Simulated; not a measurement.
# 1T-FeBrI bilayer (like faces together) in a perpendicular field, part 2 of 2

Aim: how the 1T-FeBrI bilayer (like faces together) screens a field along its normal, and what the field does to its bands. A positive field points along +c.

Plane-wave DFT, PBE-D3(BJ), built-in PAW.

So far. Step 8 (Single point, field -0.25 V/Å): The dipole is -0.203 e·Å.

**9. Response, atoms held**

This step: plane-wave DFT, PBE-D3(BJ), built-in PAW; response to a field along the normal, atoms held.

The dipoles give the slope, and the difference of two potentials shows where the field is screened.

Numbers from this step:

```yaml
equivalent_conductor_thickness_p_eps_0ae: 11.55 Å
distance_between_the_outer_atoms: 9.377 Å
```

Table of dipole of the cell by applied field:

```
applied field (V/Å)  dipole of the cell (e·Å)
             -0.250                    -0.203
             -0.030                   -0.0242
              0.000                    1.6e-4
              0.030                    0.0245
              0.150                     0.122
              0.250                     0.203
```

Total moment against applied field:

```
applied field (V/Å)  total moment (μB)
             -0.250             0.0348
             -0.030            0.00561
              0.000            0.00164
              0.030           -0.00234
              0.150            -0.0182
              0.250            -0.0315
```

Local field over the applied field, running mean. From the potentials at -0.03 and 0.03 V/Å; running mean over 2.5 Å. The local field over applied field by z:

z (Å), local field over applied field and a bar:
```
      4.5      0.998 ##############################
      5.0      0.995 ##############################
      5.5      0.984 ##############################
      6.0      0.956 #############################
      6.5      0.889 ###########################
      7.0      0.767 #######################
      7.5      0.605 ##################
      8.0      0.427 #############
      8.5      0.261 ########
      9.0      0.141 ####
      9.5      0.087 ##
     10.0      0.058 ##
     10.5      0.047 #
     11.0      0.042 #
     11.5      0.028 #
     12.0      0.009 
     12.5      0.008 
     13.0      0.013 
     13.5      0.015 
     14.0      0.015 
     14.5      0.012 
     15.0      0.007 
     15.5      0.013 
     16.0      0.033 #
     16.5      0.043 #
     17.0      0.048 #
     17.5      0.064 ##
     18.0      0.096 ###
     18.5      0.165 #####
     19.0      0.299 #########
     19.5      0.471 ##############
     20.0      0.647 ###################
     20.5      0.802 ########################
     21.0      0.910 ###########################
     21.5      0.965 #############################
     22.0      0.988 ##############################
     22.5      0.996 ##############################
     23.0      0.999 ##############################
```

Electrons, planar mean, per unit field. Induced electron density against z:

```
z (Å)  induced electron density (e/Å³ per V/Å)
  4.5                                   7.1e-6
  5.0                                   2.3e-5
  5.5                                   7.2e-5
  6.0                                   2.1e-4
  6.5                                   5.8e-4
  7.0                                  0.00143
  7.5                                  0.00285
  8.0                                  0.00326
  8.5                                  0.00139
  9.0                                   9.9e-4
  9.5                                   1.3e-5
 10.0                                  -9.9e-4
 10.5                                   5.0e-4
 11.0                                   5.8e-4
 11.5                                   1.1e-4
 12.0                                   1.6e-5
 12.5                                  -7.8e-5
 13.0                                  -2.1e-4
 13.5                                  -7.5e-5
 14.0                                   1.2e-4
 14.5                                   2.0e-4
 15.0                                   3.1e-5
 15.5                                   7.1e-6
 16.0                                  -2.0e-4
 16.5                                 -0.00100
 17.0                                   2.8e-4
 17.5                                   8.1e-4
 18.0                                  -1.1e-4
 18.5                                 -0.00125
 19.0                                 -0.00173
 19.5                                 -0.00341
 20.0                                 -0.00249
 20.5                                 -0.00116
 21.0                                  -4.6e-4
 21.5                                  -1.6e-4
 22.0                                  -5.5e-5
 22.5                                  -1.7e-5
 23.0                                  -5.2e-6
```

By hand: between -0.03 and 0.03 V/Å the dipole changes by 0.04868 e·Å, a slope of 0.8113 e·Å²/V. A perfect conductor of thickness t has p = ε₀AEt, so t = 180.95 × 0.8113 / 12.706 = 11.55 Å (e/ε₀ = 180.95 V·Å, A in Å²).

The induced dipole is that of a conductor 11.55 Å thick.

**10. Varying the input**

This step: plane-wave DFT, PBE-D3(BJ), built-in PAW.

An input spoilt on purpose, to show how the run answers: it repeats the earlier run at 0.03 V/Å with efield.amplitude from 0.03 to 0 and efield.dipole_correction from true to false, and scf.max_iter set to 80.

Input file input.yaml:

```yaml
crystal:
  lattice:
    - [3.8303111519, 0.0, 0.0]
    - [-1.915155576, 3.317146762, 0.0]
    - [0.0, 0.0, 27.3767021719]
  atoms:
    - { symbol: I, position: [0.6666666667, 0.3333333333, 0.3287466819], spin: 0.18 }
    - { symbol: Fe, position: [0.0, 0.0, 0.3904134357], spin: 3.42 }
    - { symbol: Br, position: [0.3333333333, 0.6666666667, 0.442618095], spin: 0.14 }
    - { symbol: I, position: [0.0, 0.0, 0.6712533181], spin: -0.18 }
    - { symbol: Fe, position: [0.3333333333, 0.6666666667, 0.6096185957], spin: -3.42 }
    - { symbol: Br, position: [0.6666666667, 0.3333333333, 0.5573609045], spin: -0.14 }
magnetization:
  spin_polarized: true
kpoints:
  mp_grid: { grid: [18, 18, 1] }
  band_path:
    path: [[0, 0, 0], [0.5, 0, 0], [0.33333333, 0.33333333, 0], [0, 0, 0]]
    npoints: 16
hamiltonian:
  xc: pbe
  dispersion: d3bj
scf:
  occupations: { method: fermi_dirac, width: 0.02585 }
  convergence: { dr2_threshold: 1.0e-10 }
  max_iter: 80
efield:
  axis: 3
  dipole_correction: false
  ramp_position: 0.97
  ramp_width: 0.06
  amplitude: 0
output:
  write_potential: true
  write_density: true
  volumetric_format: npy
```

Started as:

```bash
$ dft run input.yaml --threads 4 --pin off --max-ram 12288MiB --backend cpu --events-out ev --progress --plain --runs-dir out
```

Wall time 0.03 s (4 threads of Intel Xeon Platinum 8488C (Sapphire Rapids), shared host); peak memory 0.04 GiB.

The input was rejected at the start.

The program's message: “Error: invalid value for `efield.amplitude`: is zero with dipole_correction: false — the section would apply nothing; set a non-zero amplitude, enable dipole_correction, or remove the block”

The fault put into the input: a field block that applies nothing.

**11. The same run with other settings: basis.ecutwfc = "700 eV" and scf.lower_state_search = "off"**

Another changed input: it repeats the earlier run at 0.03 V/Å with basis.ecutwfc to 700 eV and scf.lower_state_search to off.

input.yaml: that of step 10 with these lines changed.

```diff
@@ -25,9 +25,9 @@
   convergence: { dr2_threshold: 1.0e-10 }
-  max_iter: 80
+  lower_state_search: "off"
 efield:
   axis: 3
-  dipole_correction: false
+  dipole_correction: true
   ramp_position: 0.97
   ramp_width: 0.06
-  amplitude: 0
+  amplitude: 0.03
 output:
@@ -36 +36,3 @@
   volumetric_format: npy
+basis:
+  ecutwfc: "700 eV"
```

The job ended after 1.9 min (4 threads; peak memory 3.4 GiB; 7.4 min of CPU time).

Numbers from this step:

- energy at zero smearing: -29556.2839 eV
- total moment: 0 μB
- site moments: 0.1792, 3.422, 0.1422, -0.1802, -3.424, -0.1415 μB
- dipole along the normal: 0.02450 e·Å

Deep bands are left out, so band numbers here count from the lowest band kept and differ from the log's. The electronic bands at the labelled points (eV, zero at the Fermi level; # counts the bands kept):

```
  point  up #16  up #18  up #19  up #20  down #16  down #18  down #19  down #20
      Γ   -0.33   -0.30   -0.30    0.29     -0.32     -0.30     -0.30      0.29
halfway   -1.42   -0.29    0.11    0.53     -1.41     -0.30      0.11      0.53
      M   -1.03   -0.39    0.21    0.50     -1.02     -0.39      0.21      0.50
halfway   -1.27   -0.08    0.21    0.44     -1.27     -0.08      0.21      0.44
      K   -1.53    0.13    0.21    0.36     -1.53      0.13      0.20      0.36
halfway   -1.29   -0.09    0.07    0.54     -1.29     -0.09      0.07      0.54
      Γ   -0.33   -0.30   -0.30    0.29     -0.32     -0.30     -0.30      0.29
```

```
                     quantity   this run  earlier run  difference
dipole along the normal (e·Å)    0.02450      0.02451     -6.2e-6
            total moment (μB)  -0.002348    -0.002344     -3.3e-6
```

Nothing in the table moves by 0.01 in its unit (for the dipole 0.5 % and 5e-5 e·Å). The run took 22 SCF cycles against 14.

Of the bands kept, 4 cross the Fermi level on this path, both spins counted.

**12. What came out**

```yaml
gap_without_field: none
work_function_upper_face: 4.79 eV
equivalent_conductor_thickness_atoms_held: 11.6 Å
```

In words: The induced dipole equals that of a perfect conductor 11.55 Å thick, while the outer atoms lie 9.38 Å apart. There is no gap over 0.03 eV, with or without the field. The magnetic order is the one reached from the typed start; other orders were not compared. Spin-orbit coupling is left out, which matters for the bands of elements this heavy.

[Logs are printed without paths, hosts, clocks, repeated set-up lines and the standing remarks that a program may print on its own settings, such as how far it seeks lower states.]

[Hosts, paths, dates, database ids (printed as entryN), source tags and the programs' standing remarks are cut or masked in the printed files.]

[Maps of the electrostatic potential energy from the program leave out the sawtooth potential of an applied field or a dipole correction, so their vacuum need not be flat; planar profiles and work functions include it.]
